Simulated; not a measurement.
# Photoemission of C(111) with CHF2 on 25 % of the top atoms and H on the rest

Wanted: the XPS lines and the band structure of C(111) with CHF2 on 25 % of the top atoms and H on the rest.

Main program and level: unnamed code; DFT, PBE, plane-wave PAW, default files, scalar-relativistic.

### Step 1. The starting structure

The cell holds 35 atoms: 2 F, 8 H and 25 C. Its edges and angles: a = 5.044 Å, b = 5.044 Å, c = 21.668 Å, α = 90.0°, β = 90.0°, γ = 60.0°. It derives from C. How the cell was made: terminated face; group: CHF2; share of top atoms: 0.25; rest: H; oxygen in back bonds: 0; lower face: H. Regions: ad, 7 atoms (1 C, 2 F and 4 H); L1, 4 atoms (4 C); L2, 4 atoms (4 C); L3, 4 atoms (4 C); mid, 4 atoms (4 C); rest, 12 atoms (8 C and 4 H). Vacuum lies along c.

### Step 2. Relaxing the atoms

The cut or typed positions aren't at rest, and spectra shift with geometry, so the relaxation comes first. 12 atoms are held to stand for the bulk. A dipole correction cancels the field between unlike faces.

File input.yaml:

```yaml
crystal:
  lattice:
    - [5.044499777, 0.0, 0.0]
    - [2.5222498885, 4.3686649563, 0.0]
    - [0.0, 0.0, 21.6679089229]
  atoms:
    - { symbol: F, position: [5.7994e-05, 0.254204333, 0.676941599] }
    - { symbol: F, position: [0.745738392, 5.6556e-05, 0.676941599] }
    - { symbol: H, position: [0.205607609, 0.79434781, 0.672933829] }
    - { symbol: C, position: [0.0, 0.0, 0.655977878] }
    - { symbol: H, position: [0.5, 0.0, 0.635209838] }
    - { symbol: H, position: [0.0, 0.5, 0.635209838] }
    - { symbol: H, position: [0.5, 0.5, 0.635209838] }
    - { symbol: C, position: [0.0, 0.0, 0.588135614] }
    - { symbol: C, position: [0.5, 0.0, 0.588135614] }
    - { symbol: C, position: [0.0, 0.5, 0.588135614] }
    - { symbol: C, position: [0.5, 0.5, 0.588135614] }
    - { symbol: C, position: [0.833333333, 0.333333333, 0.564374572] }
    - { symbol: C, position: [0.333333333, 0.333333333, 0.564374572] }
    - { symbol: C, position: [0.833333333, 0.833333333, 0.564374572] }
    - { symbol: C, position: [0.333333333, 0.833333333, 0.564374572] }
    - { symbol: C, position: [0.833333333, 0.333333333, 0.493091445] }
    - { symbol: C, position: [0.333333333, 0.333333333, 0.493091445] }
    - { symbol: C, position: [0.833333333, 0.833333333, 0.493091445] }
    - { symbol: C, position: [0.333333333, 0.833333333, 0.493091445] }
    - { symbol: C, position: [0.166666667, 0.166666667, 0.469330402] }
    - { symbol: C, position: [0.666666667, 0.166666667, 0.469330402] }
    - { symbol: C, position: [0.166666667, 0.666666667, 0.469330402] }
    - { symbol: C, position: [0.666666667, 0.666666667, 0.469330402] }
    - { symbol: C, position: [0.166666667, 0.166666667, 0.398047275] }
    - { symbol: C, position: [0.666666667, 0.166666667, 0.398047275] }
    - { symbol: C, position: [0.166666667, 0.666666667, 0.398047275] }
    - { symbol: C, position: [0.666666667, 0.666666667, 0.398047275] }
    - { symbol: C, position: [0.0, 0.0, 0.374286233] }
    - { symbol: C, position: [0.5, 0.0, 0.374286233] }
    - { symbol: C, position: [0.0, 0.5, 0.374286233] }
    - { symbol: C, position: [0.5, 0.5, 0.374286233] }
    - { symbol: H, position: [0.0, 0.0, 0.323058401] }
    - { symbol: H, position: [0.5, 0.0, 0.323058401] }
    - { symbol: H, position: [0.0, 0.5, 0.323058401] }
    - { symbol: H, position: [0.5, 0.5, 0.323058401] }
kpoints:
  mp_grid: { grid: [6, 6, 1] }
scf:
  occupations: { method: fermi_dirac, width: 0.02 }
  n_extra_bands: 25
hamiltonian:
  xc: pbe
  pseudopotentials: { kind: paw }
output:
  forces: true
  write_potential: true
  volumetric_format: []
efield:
  axis: 3
  dipole_correction: true
relax:
  f_tol: 0.03
  max_steps: 70
  constraints: [{ sites: [23, 24, 25, 26, 27, 28, 29, 30, 31, 32, 33, 34] }]
```

Command:

```
$ dft run input.yaml --threads 8 --pin off --max-ram 24576MiB --backend cpu --events-out ev --progress --plain --runs-dir out
```

Numbers of over 12 decimals in the logs are rounded to 6 here.

What it wrote:

```text
scf.n_extra_bands = 25 over 61 filled bands (N_el = 122.0): the run solves 86 bands
Engine: dft, aarch64-unknown-linux-gnu
Pseudopotentials: kind: paw
Pseudopotential: F, paw, valence charge 7, recommended cutoff 420 eV (normal), F.paw
Pseudopotential: H, paw, valence charge 1, recommended cutoff 420 eV (normal), H.paw
Pseudopotential: C, paw, valence charge 4, recommended cutoff 420 eV (normal), C.paw
Functional definition: PBE
  parameter kappa = 0.804
  parameter beta = 0.066725
  exchange = pbe_x(kappa = kappa, mu = beta*pi^2/3)
  correlation = pbe_c(beta = beta)
Crystal: 35 atoms, lattice volume = 477.512 Å³
Basis set: ecut = 420 eV, 9415 PW (Γ), exchange–correlation on 72×72×300 points (8 copies of the dense FFT grid, shifted against one another)
Bands: 86, of which v1, the nominal top of the filled ones, is band 61 counted from 1 (60 counted from 0)
Symmetry: 1 space group operations
Space group: P1 (ITA 1), of the structure as read, at distance tolerance 7.8e-5 Å
k-points: 20 of 36 (time reversal used)
Non-local potential: F, projectors of the file, l = 0: 2, l = 1: 2, l = 2: 1
Non-local potential: H, projectors of the file, l = 0: 2, l = 1: 1
Non-local potential: C, projectors of the file, l = 0: 2, l = 1: 2, l = 2: 1
PAW form: soft (Blöchl's): semilocal exchange-correlation on the pseudo side does not see the compensation charge
PAW one-centre angular grid: F, 110 points (default); XC on 64 Gauss nodes
PAW one-centre angular grid: H, 110 points (default); XC on 64 Gauss nodes
PAW one-centre angular grid: C, 110 points (default); XC on 64 Gauss nodes
Initial density: superposition of atomic densities (neutral atoms: chi_scale 0, normalization atom), corrected by the library's trained network
Initial wavefunctions: pseudopotential atomic-orbital guess
Functional: x = pbe(κ = 0.804, μ = 0.219515), c = pbe(β = 0.066725)
SCF iter   1: F=—  HF=-8012.734864 eV  |F-HF|=—  |Δ(HF+E_count)|=         —  Δρ=4.94e-3  dr2=2.43e-1  ethr=1.77e-3  p=0.030 e·Å  D=1.14e-2 V/Å  ΔV_dip=-0.25 eV  dr2_dipole=2.60e-2  V_vac-E_F(+/−)=2.70/2.95 eV  ⟨swp⟩=16.6  Hψ=14354  notcnv=0  defer=209
efield: sawtooth ramp at fractional position 0.9500 (placed from the atoms, in the widest stretch of the axis that holds none; the zero of the levels goes with the place), width 0.1000; the density the first Hamiltonian is built on has a dipole p = 0.030 e·Å; the dipole correction subtracts the counter field D = 1.14e-2 V/Å, which shifts the + side's vacuum level by -0.25 eV against the − side's; the planar-averaged density in the ramp window peaks in size at 1.3e-4 e/Å³
preconditioner: auto → Resta (q_TF=auto, 2.173 Å⁻¹)  ε∞=2.4  [insulator: Δε(μ)=3.427 eV  Ē_g=15.950 eV  σ=0.020 eV  W_gap=1.00  n_scr=80 (ndim 8)  ℏωp=18.8 eV  f_vac=0.557  D(μ)=0.00/eV (n_scr^D=0)  ε∞_Penn≈2.4  vacuum switching on, ρ_ref=1.8e-2 e/Å³]
SCF iter   2: F=—  HF=-8012.680759 eV  |F-HF|=—  |Δ(HF+E_count)|=   5.41e-2  Δρ=2.96e-3  dr2=3.51e-2  ethr=1.99e-4  p=-0.061 e·Å  D=-2.32e-2 V/Å  ΔV_dip=0.50 eV  dr2_dipole=2.20e-3  V_vac-E_F(+/−)=2.96/2.46 eV  ⟨swp⟩=3.6  Hψ=3086  notcnv=0  defer=391
SCF iter   3: F=—  HF=-8012.676290 eV  |F-HF|=—  |Δ(HF+E_count)|=   4.47e-3  Δρ=1.34e-3  dr2=7.51e-3  ethr=2.88e-5  p=-0.041 e·Å  D=-1.57e-2 V/Å  ΔV_dip=0.34 eV  dr2_dipole=3.56e-5  V_vac-E_F(+/−)=2.73/2.39 eV  ⟨swp⟩=3.7  Hψ=2419  notcnv=0  defer=391
SCF iter   4: F=—  HF=-8012.676112 eV  |F-HF|=—  |Δ(HF+E_count)|=   1.78e-4  Δρ=2.41e-4  dr2=3.65e-4  ethr=6.15e-6  p=-0.048 e·Å  D=-1.82e-2 V/Å  ΔV_dip=0.39 eV  dr2_dipole=3.38e-5  V_vac-E_F(+/−)=2.64/2.25 eV  ⟨swp⟩=3.5  Hψ=3022  notcnv=0  defer=391
SCF iter   5: F=—  HF=-8012.676107 eV  |F-HF|=—  |Δ(HF+E_count)|=   4.75e-6  Δρ=9.08e-5  dr2=4.86e-5  ethr=2.99e-7  p=-0.045 e·Å  D=-1.71e-2 V/Å  ΔV_dip=0.37 eV  dr2_dipole=2.46e-6  V_vac-E_F(+/−)=2.61/2.24 eV  ⟨swp⟩=2.9  Hψ=2706  notcnv=0  defer=391
SCF iter   6: F=-8012.676111 eV  HF=-8012.676112 eV  |F-HF|=5.09e-7  |Δ(HF+E_count)|=   4.65e-6  Δρ=2.89e-5  dr2=3.14e-6  ethr=1.84e-8  p=-0.045 e·Å  D=-1.72e-2 V/Å  ΔV_dip=0.37 eV  dr2_dipole=5.06e-10  V_vac-E_F(+/−)=2.62/2.24 eV  ⟨swp⟩=12.1  Hψ=16570  notcnv=0
SCF 1 converged in 6 iterations: F = -8012.676111 eV  dr2 = 3.14e-6
  greatest PAW one-centre occupation: 0.935 electrons in one spin orbital (limit 2), on the F atom at site 0 (counted from 0), in its partial waves of l = 0
relax step   1: F+E_penalty+E_count = -8012.67611127 eV  Δ(F+E_penalty+E_count) = +0.000e0 eV  max|allowed force component| = 4.300e0 eV/Å  Δτ_max = 0.0000 Å  (6 SCF iters, dr2 threshold 2.25e-5 eV, accepted)
Initial density: handed on by an earlier stage of this run
Initial wavefunctions: those handed on with the density
iter 1 solved again at ethr=2.72e-4 eV; its pass at ethr=3.10e-3 eV (dr2=3.32e-1 eV) is discarded
SCF iter   1: F=—  HF=-8014.079966 eV  |F-HF|=—  |Δ(HF+E_count)|=         —  Δρ=1.53e-2  dr2=3.22e-1  ethr=2.72e-4  p=-0.045 e·Å  D=-1.72e-2 V/Å  ΔV_dip=0.37 eV  dr2_dipole=2.81e-3  V_vac-E_F(+/−)=2.63/2.26 eV  ⟨swp⟩=1.9  Hψ=6785  notcnv=0  defer=382
efield: sawtooth ramp at fractional position 0.9500 (handed on by an earlier solve), width 0.1000; the density the first Hamiltonian is built on has a dipole p = -0.045 e·Å; the dipole correction subtracts the counter field D = -1.72e-2 V/Å, which shifts the + side's vacuum level by +0.37 eV against the − side's; the planar-averaged density in the ramp window peaks in size at 1.6e-6 e/Å³
preconditioner: auto → Resta (q_TF=auto, 2.173 Å⁻¹)  ε∞=2.4  [insulator: Δε(μ)=2.925 eV  Ē_g=15.690 eV  σ=0.020 eV  W_gap=1.00  n_scr=80 (ndim 8)  ℏωp=18.8 eV  f_vac=0.556  D(μ)=0.00/eV (n_scr^D=0)  ε∞_Penn≈2.4  vacuum switching on, ρ_ref=1.8e-2 e/Å³]
SCF iter   2: F=—  HF=-8014.050786 eV  |F-HF|=—  |Δ(HF+E_count)|=   2.92e-2  Δρ=7.58e-3  dr2=5.73e-2  ethr=2.64e-4  p=-0.076 e·Å  D=-2.89e-2 V/Å  ΔV_dip=0.63 eV  dr2_dipole=1.34e-3  V_vac-E_F(+/−)=2.89/2.26 eV  ⟨swp⟩=3.0  Hψ=2425  notcnv=0  defer=382
SCF iter   3: F=—  HF=-8014.056044 eV  |F-HF|=—  |Δ(HF+E_count)|=   5.26e-3  Δρ=1.64e-3  dr2=6.06e-3  ethr=4.70e-5  p=-0.110 e·Å  D=-4.16e-2 V/Å  ΔV_dip=0.90 eV  dr2_dipole=1.09e-4  V_vac-E_F(+/−)=3.15/2.25 eV  ⟨swp⟩=3.4  Hψ=3186  notcnv=0  defer=383
SCF iter   4: F=—  HF=-8014.055390 eV  |F-HF|=—  |Δ(HF+E_count)|=   6.54e-4  Δρ=3.67e-4  dr2=2.56e-4  ethr=4.96e-6  p=-0.106 e·Å  D=-4.03e-2 V/Å  ΔV_dip=0.87 eV  dr2_dipole=6.61e-8  V_vac-E_F(+/−)=3.13/2.26 eV  ⟨swp⟩=2.0  Hψ=2920  notcnv=0  defer=391
[...]
SCF iter   3: F=—  HF=-8014.475721 eV  |F-HF|=—  |Δ(HF+E_count)|=   1.11e-6  Δρ=3.02e-5  dr2=2.44e-6  ethr=1.16e-8  p=-0.153 e·Å  D=-5.79e-2 V/Å  ΔV_dip=1.25 eV  dr2_dipole=2.38e-9  V_vac-E_F(+/−)=3.51/2.25 eV  ⟨swp⟩=2.0  Hψ=2507  notcnv=0  defer=406
SCF iter   4: F=-8014.475720 eV  HF=-8014.475720 eV  |F-HF|=1.56e-8  |Δ(HF+E_count)|=   4.69e-7  Δρ=5.97e-6  dr2=7.46e-8  ethr=8.20e-11  p=-0.153 e·Å  D=-5.79e-2 V/Å  ΔV_dip=1.25 eV  dr2_dipole=2.34e-11  V_vac-E_F(+/−)=3.51/2.25 eV  ⟨swp⟩=9.1  Hψ=13792  notcnv=0
SCF 18 converged in 4 iterations: F = -8014.475720 eV  dr2 = 7.46e-8
relax step  18: F+E_penalty+E_count = -8014.47572040 eV  Δ(F+E_penalty+E_count) = -6.070e-5 eV  max|allowed force component| = 4.613e-3 eV/Å  Δτ_max = 0.0026 Å  (4 SCF iters, accepted)
NSCF: frozen V_eff on 20 k-points
the band table was solved once a step of the walk had ended and its energy, with any forces and stress, was formed, with the checks that follow a solve (12926 applications of the Hamiltonian). They found nothing against the state; the energy, forces and stress were not computed again (output.eigenvalues in the input reference)
WARN: The output density's exchange-correlation potential varies sharply where the density is thin. Do not read a vacuum level from v_tot or v_xc, or from such a field of the output density. On a cell that repeats whose density bears no net charge and no dipole along the vacuum's axis use v_es (v_loc + v_h of the components); under efield.dipole_correction with no amplitude use v_es + v_field, which holds any externa [...]
SCF converged after 4 iterations
Free energy (F): -8014.475720 eV
Harris-Foulkes:  -8014.475720 eV  (|F-HF|=1.56e-8)
Internal energy: -8014.475720 eV  (E = F + TS)
E sigma→0 (E₀):  -8014.475720 eV
Fermi energy:    2.926748 eV
Dipole field:    D = -0.057865 V/Å  (p = -0.152699 e·Å, saw-weighted, corrected)
Work function:   Φ+ = 3.5076 eV   Φ− = 2.2536 eV
Levels:          The Fermi level and band energies are counted from a zero that moves with the ramp; work functions are not
--- Per-component energies (eV) ---
  E_band       = -897.870907
  E_kinetic    = 2824.809955
  E_local      = -88022.003145  (includes V_loc(G=0)·N_el)
  E_nonlocal   = 827.649338
  E_hartree    = 42789.668176
  E_xc         = -1446.715213
  E_vxc        = -1805.352319  (∫ρ·V_xc dr)
  E_paw        = -2885.994840  (= ΣΔE_a)
  E_vpaw       = -304.128139  (= ΣTr[D̂ρ^β])
  E_aug_tail   = -0.006673  (compensation charges beyond the density's cutoff)
  E_efield     = 0.004418  (sawtooth field / dipole correction)
  E_vefield    = 1.820837  (∫n·V_field dr)
  E_ewald      = 37898.112264
  E_smearing   = -0.000000  (= −TS)
  E_closure    = -0.000000  (closes the sum)
  Σ components = -8014.475720   (vs F -8014.475720, Δ=0.00e0)
--- Forces (eV/Å), atoms counted from 1 ---
  atom   1  F      0.00082662     0.00039192     0.00164911
  atom   2  F     -0.00039399     0.00055134     0.00033705
  atom   3  H     -0.00052192    -0.00229780    -0.00100329
  atom   4  C      0.00058540     0.00227340    -0.00329436
  atom   5  H      0.00028068    -0.00146800    -0.00080676
  atom   6  H     -0.00036504     0.00060550     0.00142988
  atom   7  H      0.00103321     0.00073730     0.00262959
  atom   8  C     -0.00164851    -0.00076122    -0.00105432
  atom   9  C      0.00137879    -0.00257035     0.00294357
  atom  10  C     -0.00144231     0.00386032     0.00010826
  atom  11  C      0.00137273     0.00300703    -0.00076353
  atom  12  C      0.00285007    -0.00461282     0.00075473
  atom  13  C     -0.00209200    -0.00136964     0.00036687
  atom  14  C      0.00123089    -0.00078116    -0.00042509
  atom  15  C     -0.00130434     0.00212201     0.00000085
  atom  16  C     -0.00098413     0.00015522    -0.00092666
  atom  17  C      0.00093780    -0.00029589    -0.00458299
  atom  18  C      0.00007383    -0.00003571     0.00120489
  atom  19  C     -0.00037963    -0.00081570    -0.00021023
  atom  20  C     -0.00110630    -0.00008771     0.00057578
  atom  21  C      0.00098885    -0.00095935    -0.00059395
  atom  22  C     -0.00046438     0.00141443    -0.00008746
  atom  23  C      0.00063327    -0.00008256     0.00117549
  atom  24  C     -0.03586904    -0.00578393    -0.92597729
  atom  25  C      0.03544455    -0.00532492    -0.92589873
  atom  26  C     -0.00011705     0.02213643    -0.98175609
  atom  27  C     -0.00034033    -0.00937757    -0.73117056
  atom  28  C     -0.00002930     0.00003325     0.74066082
  atom  29  C      0.00002831     0.00149760     0.80759864
  atom  30  C      0.00214122    -0.00101547     0.78934337
  atom  31  C     -0.00214178    -0.00106011     0.78911191
  atom  32  H     -0.00002144     0.00061240     0.10760467
  atom  33  H     -0.00001864    -0.00417002     0.11088200
  atom  34  H     -0.00489264     0.00176430     0.11010350
  atom  35  H      0.00484893     0.00179673     0.11007253
  max |Σ_I F_I| component: 5.22e-4 eV/Å
--- Band table (eV; the first three rows and the last of 20) ---
  k-point 0: bands = [... 57 lower, 0.3944, 0.3966, 1.4554, 1.4566, 4.3836, 5.3971, 5.9691, 6.5411, ... 21 higher]
  k-point 1: bands = [... 57 lower, 0.0853, 0.2284, 0.7443, 1.1969, 4.5465, 5.5674, 6.1512, 6.5835, ... 21 higher]
  k-point 2: bands = [... 57 lower, -0.8844, -0.6547, 0.0430, 0.5417, 5.0256, 6.0143, 6.5603, 6.6939, ... 21 higher]
  k-point 19: bands = [... 57 lower, -0.4037, -0.3434, -0.2463, -0.2043, 5.7614, 5.7801, 6.1266, 6.6958, ... 21 higher]
--- Relaxed structure (18 steps of the walk, 17 accepted, 0 SCFs on fresh bases) ---
  F+E_penalty+E_count = -8014.47572040 eV   max|allowed force component| = 4.613e-3 eV/Å
  atoms:
    - { symbol: F, position: [0.159977, 0.107906, 0.693619] }
    - { symbol: F, position: [0.732222, 0.107419, 0.693633] }
    - { symbol: H, position: [0.132523, 0.735442, 0.678560] }
    - { symbol: C, position: [0.012505, -0.024960, 0.663956] }
    - { symbol: H, position: [0.502105, -0.00428391, 0.636162] }
    - { symbol: H, position: [-0.00297582, 0.499038, 0.637338] }
    - { symbol: H, position: [0.503944, 0.498958, 0.637339] }
    - { symbol: C, position: [-0.000798774, 0.00158718, 0.590674] }
    - { symbol: C, position: [0.500566, -0.00117804, 0.586181] }
    - { symbol: C, position: [-0.000374833, 0.500541, 0.586839] }
    - { symbol: C, position: [0.499821, 0.500519, 0.586840] }
    - { symbol: C, position: [0.833260, 0.333444, 0.565225] }
    - { symbol: C, position: [0.333441, 0.333100, 0.564218] }
    - { symbol: C, position: [0.833566, 0.833537, 0.564799] }
    - { symbol: C, position: [0.332885, 0.833512, 0.564799] }
    - { symbol: C, position: [0.834197, 0.331601, 0.493366] }
    - { symbol: C, position: [0.333190, 0.333600, 0.492899] }
    - { symbol: C, position: [0.834742, 0.834093, 0.493207] }
    - { symbol: C, position: [0.331157, 0.834086, 0.493209] }
    - { symbol: C, position: [0.166524, 0.166635, 0.469317] }
    - { symbol: C, position: [0.666827, 0.166643, 0.469317] }
    - { symbol: C, position: [0.166624, 0.666744, 0.469173] }
    - { symbol: C, position: [0.666669, 0.666650, 0.469849] }
    - { symbol: C, position: [0.166667, 0.166666667, 0.398047] }
    - { symbol: C, position: [0.666667, 0.166666667, 0.398047] }
    - { symbol: C, position: [0.166667, 0.666666667, 0.398047] }
    - { symbol: C, position: [0.666667, 0.666666667, 0.398047] }
    - { symbol: C, position: [0.0, 0.0, 0.374286] }
    - { symbol: C, position: [0.5, 0.0, 0.374286] }
    - { symbol: C, position: [0.0, 0.5, 0.374286] }
    - { symbol: C, position: [0.5, 0.5, 0.374286] }
    - { symbol: H, position: [0.0, 0.0, 0.323058] }
    - { symbol: H, position: [0.5, 0.0, 0.323058] }
    - { symbol: H, position: [0.0, 0.5, 0.323058] }
    - { symbol: H, position: [0.5, 0.5, 0.323058] }
```

Run time: 2.6 min. Hardware: 8 threads of Arm Neoverse V2, shared host; peak memory 2 GiB; 21 min of CPU time.

The steps of the relaxation:

```csv
step,energy less that of the first step (eV),largest force component (eV/Å)
1,0.0000,4.3001
2,-1.3793,1.3425
3,-1.7101,0.6711
4,-1.7358,0.4000
5,-1.7391,0.1394
6,-1.7396,0.0289
7,-1.7396,0.0286
8,-1.7401,0.0484
9,-1.7435,0.1927
10,-1.7505,0.3259
11,-1.7498,0.9025
12,-1.7684,0.2071
13,-1.7833,0.1306
14,-1.7953,0.1297
15,-1.7972,0.1607
16,-1.7982,0.0823
17,-1.7995,0.0335
18,-1.7996,0.0046
```

Relaxation step 11 was tried and not accepted.

The atoms that moved most (Å):

```csv
atom,dx,dy,dz,length
F1,0.438,-0.639,0.361,0.855
F2,0.203,0.469,0.362,0.626
H3,-0.517,-0.257,0.122,0.590
C4,0.000,-0.109,0.173,0.204
C8,0.000,0.007,0.055,0.055
H6,-0.017,-0.004,0.046,0.049
H7,0.017,-0.005,0.046,0.049
C9,0.000,-0.005,-0.042,0.043
```

Numbers from this step:

- free energy: -8014.4757 eV
- Fermi energy: 2.927 eV
- symmetry operations: 1
- gap on the k-mesh: 2.927 eV
- ionisation potential, upper face: 4.977 eV
- upper vacuum level less the lowest empty level (Kohn–Sham affinity): 2.050 eV
- ionisation potential, lower face: 3.724 eV

The relaxation ends 51 meV an atom lower, with a largest force component of 0.0046 eV/Å on the free atoms.

(Part 1 of 3 ends here.)

[Logs are printed without paths, hosts, clocks, repeated set-up lines and the standing remarks that a program may print on its own settings, such as how far it seeks lower states.]

[Hosts, paths, dates, database ids (printed as entryN), source tags and the programs' standing remarks are cut or masked in the printed files.]

[Maps of the electrostatic potential energy from the program leave out the sawtooth potential of an applied field or a dipole correction, so their vacuum need not be flat; work functions include it.]
